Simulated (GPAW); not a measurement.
# Screening of a field by 1T-NiSe2 monolayer, part 2 of 2

Aim: the dipole that a field along the normal induces in 1T-NiSe2 monolayer.

GPAW 26.7.0; GPAW, PAW setups; layer in a repeated cell with vacuum, relaxation of atoms and in-plane cell (the session's first sound run).

So far, upper work function (eV): step 3 (the slab's potential) 4.98.

## 4. Field on

Level of this step: GPAW, PAW setups; slab in vacuum (GPAW).

A uniform field along the normal polarises the slab; the atoms stay fixed, so this is the electronic response alone.

run.py

```python
import json
import numpy as np
from ase import Atoms
from gpaw import GPAW, PW
from gpaw.external import ConstantElectricField

slab = Atoms(
    ['Se', 'Ni', 'Se'],
    positions=[
        [1.76973, 1.02176, 9.00000],
        [-0.00000, -0.00000, 10.24768],
        [0.00000, 2.04351, 11.49535]],
    cell=[[3.53947, 0.0, 0.0], [-1.76973, 3.06527, 0.0], [0.0, 0.0, 20.4954]],
    pbc=[True, True, False])

slab.calc = GPAW(mode=PW(400), xc='PBE', kpts={'size': (9, 9, 1), 'gamma': True},
                 occupations={'name': 'fermi-dirac', 'width': 0.05}, nbands='160%',
                 convergence={'density': 1e-05}, maxiter=200,
                 poissonsolver={'dipolelayer': 'xy'},
                 external=ConstantElectricField(-0.2, [0, 0, 1]),
                 symmetry={'tolerance': 1e-3}, txt='slab.txt')
result = {}
energy = slab.get_potential_energy()
fermi = slab.calc.get_fermi_level()
v = slab.calc.get_electrostatic_potential().mean((0, 1)) - fermi
n = slab.calc.get_pseudo_density().mean((0, 1))
L = slab.cell[2, 2]
z = np.arange(len(v)) * L / len(v)
low, high = slab.positions[:, 2].min(), slab.positions[:, 2].max()
below, above = np.interp([low - 6.8, high + 6.8], z, v)
slopes = [np.interp(x, z, np.gradient(v, z)) for x in (low - 6.8, high + 6.8)]
eps = np.array([[slab.calc.get_eigenvalues(k, s) for k in range(len(slab.calc.get_ibz_k_points()))]
                for s in range(slab.calc.get_number_of_spins())]) - fermi
top, bottom = eps[eps < 0].max(), eps[eps > 0].min()
dipole = slab.get_dipole_moment()[2]
print(f'energy {energy:.4f} eV, Fermi level {fermi:.4f} eV, dipole {dipole:.5f} e A')
print(f'potential 6.8 A off the faces, from the Fermi level: lower {below:.4f} eV, upper {above:.4f} eV')
print(f'slope of the potential there: lower {slopes[0]:.5f}, upper {slopes[1]:.5f} eV/A')
print(f'nearest levels on the mesh: {top:.4f} and {bottom:.4f} eV')
print('magnetic moment', round(slab.get_magnetic_moment(), 3))
result.update(energy=energy, fermi=fermi, dipole=dipole, below=below, above=above, slopes=slopes, edges=[top, bottom],
              z=z.tolist(), v=v.tolist(), n=n.tolist(), positions=slab.positions.tolist(),
              forces=slab.get_forces(apply_constraint=False).tolist(), moments=slab.get_magnetic_moments().tolist())
json.dump(result, open('result.json', 'w'))
```

Run with:

```console
OMP_NUM_THREADS=1 OPENBLAS_NUM_THREADS=1 python run.py
```

The log of the run:

```text
energy -14.9472 eV, Fermi level -1.9514 eV, dipole -0.05892 e A
potential 6.8 A off the faces, from the Fermi level: lower 4.4855 eV, upper 5.4682 eV
slope of the potential there: lower -0.00002, upper 0.00003 eV/A
nearest levels on the mesh: -0.0685 and 0.1401 eV
magnetic moment 0.0
```

Run time: 2.6 min. Hardware: 1 thread of Arm Neoverse V1, shared host; peak memory 0.27 GiB.

Numbers from this step:

```yaml
dipole_along_the_normal: -0.05892 e·Å
levels_nearest_the_fermi_level_on_the_mesh: -0.06848, 0.1401 eV from the Fermi level
potential_below_the_slab_the_applied_field_s_own_ramp_left_out: 4.486 eV from the Fermi level
potential_above_the_slab_the_applied_field_s_own_ramp_left_out: 5.468 eV from the Fermi level
```

Electrostatic potential energy of an electron (without an applied field's), less the Fermi level, planar mean against z:

```
z (Å)  electrostatic potential energy of an electron (without an applied field's), less the Fermi level, planar mean (eV)
    0                                                                                                                4.98
    1                                                                                                                4.49
    2                                                                                                                4.49
    3                                                                                                                4.49
    4                                                                                                                4.49
    5                                                                                                                4.48
    6                                                                                                                4.48
    7                                                                                                                4.35
    8                                                                                                                2.05
    9                                                                                                               -17.9
   10                                                                                                               -8.00
   11                                                                                                               -8.10
   12                                                                                                               -4.72
   13                                                                                                                4.84
   14                                                                                                                5.43
   15                                                                                                                5.46
   16                                                                                                                5.47
   17                                                                                                                5.47
   18                                                                                                                5.47
   19                                                                                                                5.47
   20                                                                                                                5.47
```

The dipole is now -0.0589 e Å, against -2.4e-4 in the run without a field.

## 5. Field on

run.py, as its differences from that of step 4:

```diff
@@ -19,3 +19,3 @@
                  poissonsolver={'dipolelayer': 'xy'},
-                 external=ConstantElectricField(-0.2, [0, 0, 1]),
+                 external=ConstantElectricField(-0.1, [0, 0, 1]),
                  symmetry={'tolerance': 1e-3}, txt='slab.txt')
```

The log of the run:

```text
energy -14.9428 eV, Fermi level -1.9494 eV, dipole -0.02945 e A
potential 6.8 A off the faces, from the Fermi level: lower 4.7285 eV, upper 5.2197 eV
slope of the potential there: lower -0.00002, upper 0.00003 eV/A
nearest levels on the mesh: -0.0685 and 0.1402 eV
magnetic moment 0.0
```

The job ended after 2.5 min (1 thread; peak memory 0.27 GiB).

Numbers from this step:

```
dipole along the normal                                         : -0.02945 e·Å
levels nearest the Fermi level on the mesh                      : -0.06849, 0.1402 eV from the Fermi level
potential below the slab, the applied field's own ramp left out : 4.729 eV from the Fermi level
potential above the slab, the applied field's own ramp left out : 5.220 eV from the Fermi level
```

Table of electrostatic potential energy of an electron (without an applied field's), less the Fermi level, planar mean by z:

z (Å), electrostatic potential energy of an electron (without an applied field's), less the Fermi level, planar mean (eV) and a bar from the least value:
```
      0.0        5.0 ##############################
      0.5        4.7 #############################
      1.0        4.7 #############################
      1.5        4.7 #############################
      2.0        4.7 #############################
      2.5        4.7 #############################
      3.0        4.7 #############################
      3.5        4.7 #############################
      4.0        4.7 #############################
      4.5        4.7 #############################
      5.0        4.7 #############################
      5.5        4.7 #############################
      6.0        4.7 #############################
      6.5        4.7 #############################
      7.0        4.6 #############################
      7.5        4.1 #############################
      8.0        2.3 ##########################
      8.5       -5.3 ################
      9.0      -17.7 
      9.5       -8.2 ############
     10.0       -8.0 #############
     10.5       -7.9 #############
     11.0       -8.2 ############
     11.5      -17.5 
     12.0       -4.9 #################
     12.5        2.7 ###########################
     13.0        4.6 #############################
     13.5        5.1 ##############################
     14.0        5.2 ##############################
     14.5        5.2 ##############################
     15.0        5.2 ##############################
     15.5        5.2 ##############################
     16.0        5.2 ##############################
     16.5        5.2 ##############################
     17.0        5.2 ##############################
     17.5        5.2 ##############################
     18.0        5.2 ##############################
     18.5        5.2 ##############################
     19.0        5.2 ##############################
     19.5        5.2 ##############################
     20.0        5.2 ##############################
```

The dipole is now -0.0294 e Å, against -2.4e-4 in the run without a field.

## 6. In a field

run.py, as its differences from that of step 5:

```diff
@@ -19,3 +19,3 @@
                  poissonsolver={'dipolelayer': 'xy'},
-                 external=ConstantElectricField(-0.1, [0, 0, 1]),
+                 external=ConstantElectricField(-0.05, [0, 0, 1]),
                  symmetry={'tolerance': 1e-3}, txt='slab.txt')
```

The log of the run:

```text
energy -14.9417 eV, Fermi level -1.9489 eV, dipole -0.01472 e A
potential 6.8 A off the faces, from the Fermi level: lower 4.8507 eV, upper 5.0962 eV
slope of the potential there: lower -0.00002, upper 0.00003 eV/A
nearest levels on the mesh: -0.0685 and 0.1402 eV
magnetic moment 0.0
```

Wall time 2.4 min (1 thread); peak memory 0.27 GiB.

Electrostatic potential energy of an electron (without an applied field's), less the Fermi level, planar mean against z:

```
z (Å)  electrostatic potential energy of an electron (without an applied field's), less the Fermi level, planar mean (eV)
    0                                                                                                                4.97
    1                                                                                                                4.85
    2                                                                                                                4.85
    3                                                                                                                4.85
    4                                                                                                                4.85
    5                                                                                                                4.85
    6                                                                                                                4.84
    7                                                                                                                4.71
    8                                                                                                                2.36
    9                                                                                                               -17.7
   10                                                                                                               -7.97
   11                                                                                                               -8.21
   12                                                                                                               -4.97
   13                                                                                                                4.50
   14                                                                                                                5.06
   15                                                                                                                5.09
   16                                                                                                                5.10
   17                                                                                                                5.10
   18                                                                                                                5.10
   19                                                                                                                5.10
   20                                                                                                                5.10
```

## 7. In a field

run.py, as its differences from that of step 6:

```diff
@@ -19,3 +19,3 @@
                  poissonsolver={'dipolelayer': 'xy'},
-                 external=ConstantElectricField(-0.05, [0, 0, 1]),
+                 external=ConstantElectricField(0.05, [0, 0, 1]),
                  symmetry={'tolerance': 1e-3}, txt='slab.txt')
```

The log of the run:

```text
energy -14.9417 eV, Fermi level -1.9489 eV, dipole 0.01472 e A
potential 6.8 A off the faces, from the Fermi level: lower 5.0962 eV, upper 4.8507 eV
slope of the potential there: lower -0.00003, upper 0.00002 eV/A
nearest levels on the mesh: -0.0685 and 0.1402 eV
magnetic moment 0.0
```

The job ended after 2.5 min (1 thread; peak memory 0.27 GiB).

## 8. In a field

run.py, as its differences from that of step 7:

```diff
@@ -19,3 +19,3 @@
                  poissonsolver={'dipolelayer': 'xy'},
-                 external=ConstantElectricField(0.05, [0, 0, 1]),
+                 external=ConstantElectricField(0.1, [0, 0, 1]),
                  symmetry={'tolerance': 1e-3}, txt='slab.txt')
```

The log of the run:

```text
energy -14.9428 eV, Fermi level -1.9494 eV, dipole 0.02945 e A
potential 6.8 A off the faces, from the Fermi level: lower 5.2197 eV, upper 4.7285 eV
slope of the potential there: lower -0.00003, upper 0.00002 eV/A
nearest levels on the mesh: -0.0685 and 0.1402 eV
magnetic moment 0.0
```

The job ended after 2.5 min (1 thread; peak memory 0.27 GiB).

The dipole is now 0.0294 e Å, against -2.4e-4 in the run without a field.

## 9. In a field

run.py, as its differences from that of step 8:

```diff
@@ -19,3 +19,3 @@
                  poissonsolver={'dipolelayer': 'xy'},
-                 external=ConstantElectricField(0.1, [0, 0, 1]),
+                 external=ConstantElectricField(0.2, [0, 0, 1]),
                  symmetry={'tolerance': 1e-3}, txt='slab.txt')
```

The log of the run:

```text
energy -14.9472 eV, Fermi level -1.9514 eV, dipole 0.05892 e A
potential 6.8 A off the faces, from the Fermi level: lower 5.4682 eV, upper 4.4855 eV
slope of the potential there: lower -0.00003, upper 0.00002 eV/A
nearest levels on the mesh: -0.0685 and 0.1401 eV
magnetic moment 0.0
```

The job ended after 2.5 min (1 thread; peak memory 0.27 GiB).

The dipole is now 0.0589 e Å, against -2.4e-4 in the run without a field.

## 10. Field on

run.py, as its differences from that of step 9:

```diff
@@ -19,3 +19,3 @@
                  poissonsolver={'dipolelayer': 'xy'},
-                 external=ConstantElectricField(0.2, [0, 0, 1]),
+                 external=ConstantElectricField(0.3, [0, 0, 1]),
                  symmetry={'tolerance': 1e-3}, txt='slab.txt')
```

The log of the run:

```text
energy -14.9546 eV, Fermi level -1.9547 eV, dipole 0.08842 e A
potential 6.8 A off the faces, from the Fermi level: lower 5.7189 eV, upper 4.2441 eV
slope of the potential there: lower -0.00003, upper 0.00002 eV/A
nearest levels on the mesh: -0.0685 and 0.1401 eV
magnetic moment 0.0
```

It took 2.6 min on 1 thread; peak memory 0.27 GiB.

Table of electrostatic potential energy of an electron (without an applied field's), less the Fermi level, planar mean by z:

z (Å), electrostatic potential energy of an electron (without an applied field's), less the Fermi level, planar mean (eV) and a bar from the least value:
```
      0.0        5.0 #############################
      0.5        5.7 ##############################
      1.0        5.7 ##############################
      1.5        5.7 ##############################
      2.0        5.7 ##############################
      2.5        5.7 ##############################
      3.0        5.7 ##############################
      3.5        5.7 ##############################
      4.0        5.7 ##############################
      4.5        5.7 ##############################
      5.0        5.7 ##############################
      5.5        5.7 ##############################
      6.0        5.7 ##############################
      6.5        5.7 ##############################
      7.0        5.5 ##############################
      7.5        5.1 #############################
      8.0        3.1 ###########################
      8.5       -4.7 #################
      9.0      -17.2 #
      9.5       -7.9 #############
     10.0       -7.9 #############
     10.5       -8.0 #############
     11.0       -8.5 ############
     11.5      -18.0 
     12.0       -5.6 ################
     12.5        1.9 #########################
     13.0        3.7 ###########################
     13.5        4.1 ############################
     14.0        4.2 ############################
     14.5        4.2 ############################
     15.0        4.2 ############################
     15.5        4.2 ############################
     16.0        4.2 ############################
     16.5        4.2 ############################
     17.0        4.2 ############################
     17.5        4.2 ############################
     18.0        4.2 ############################
     18.5        4.2 ############################
     19.0        4.2 ############################
     19.5        4.2 ############################
     20.0        4.2 ############################
```

The dipole is now 0.0884 e Å, against -2.4e-4 in the run without a field.

## 11. The series

The members are put on one axis.

This step: induced dipole against applied field (GPAW 26.7.0).

The dipole along the normal by field:

```
field (V/Å)  dipole along the normal (e·Å)
     -0.200                        -0.0589
     -0.100                        -0.0294
     -0.050                        -0.0147
      0.000                        -2.4e-4
      0.050                         0.0147
      0.100                         0.0294
      0.200                         0.0589
      0.300                         0.0884
```

## 12. A changed run

One more run, with changed settings.

This step: GPAW, PAW setups; slab in vacuum (GPAW 26.7.0).

run.py, as its differences from that of step 10:

```diff
@@ -4,3 +4,2 @@
 from gpaw import GPAW, PW
-from gpaw.external import ConstantElectricField
 
@@ -17,5 +16,4 @@
                  occupations={'name': 'fermi-dirac', 'width': 0.05}, nbands='160%',
-                 convergence={'density': 1e-05}, maxiter=200,
+                 convergence={'density': 1e-05}, maxiter=3,
                  poissonsolver={'dipolelayer': 'xy'},
-                 external=ConstantElectricField(0.3, [0, 0, 1]),
                  symmetry={'tolerance': 1e-3}, txt='slab.txt')
```

The log of the run:

```text
gpaw.KohnShamConvergenceError
```

Wall time 8.3 s (1 thread); peak memory 0.19 GiB.

No converged result was reached; the numbers in the log don't describe the system.

The fault put into the input: too few SCF iterations (maxiter = 3).

## 13. Outcome

```yaml
work_function_upper_and_lower_face: 4.977 and 4.970 eV
dipole_along_the_normal: -2.4e-4 e Å, near the numerical noise
induced_dipole_per_field: 0.295 e Å per V/Å
out_of_plane_polarisability_per_area_alpha_eps_0_a: 4.91 Å
```

In words: The field induces 0.295 e Å per V/Å, a polarisable thickness α/(ε0 A) of 4.91 Å beside 2.50 Å between the outermost nuclei. A perfect conductor would give the distance between its two image planes; a dielectric of thickness t gives t(1 - 1/ε). The induced dipole is linear in the field over this range. The small printed dipole stands for a step of 4.1 meV from the lower to the upper face, and the probes find 7.5 meV; values this small are near the numerical noise of both. The runs had no spin polarisation, so a magnetic state, which thin layers of d-metal atoms can have, wasn't tested. The layer's cell and atoms come from the relaxation; spin-orbit coupling and temperature are left out.

[Logs are printed without paths, hosts, clocks, repeated set-up lines and the standing remarks that a program may print on its own settings, such as how far it seeks lower states.]

[Hosts, paths, dates, database ids (printed as entryN), source tags and the programs' standing remarks are cut or masked in the printed files.]
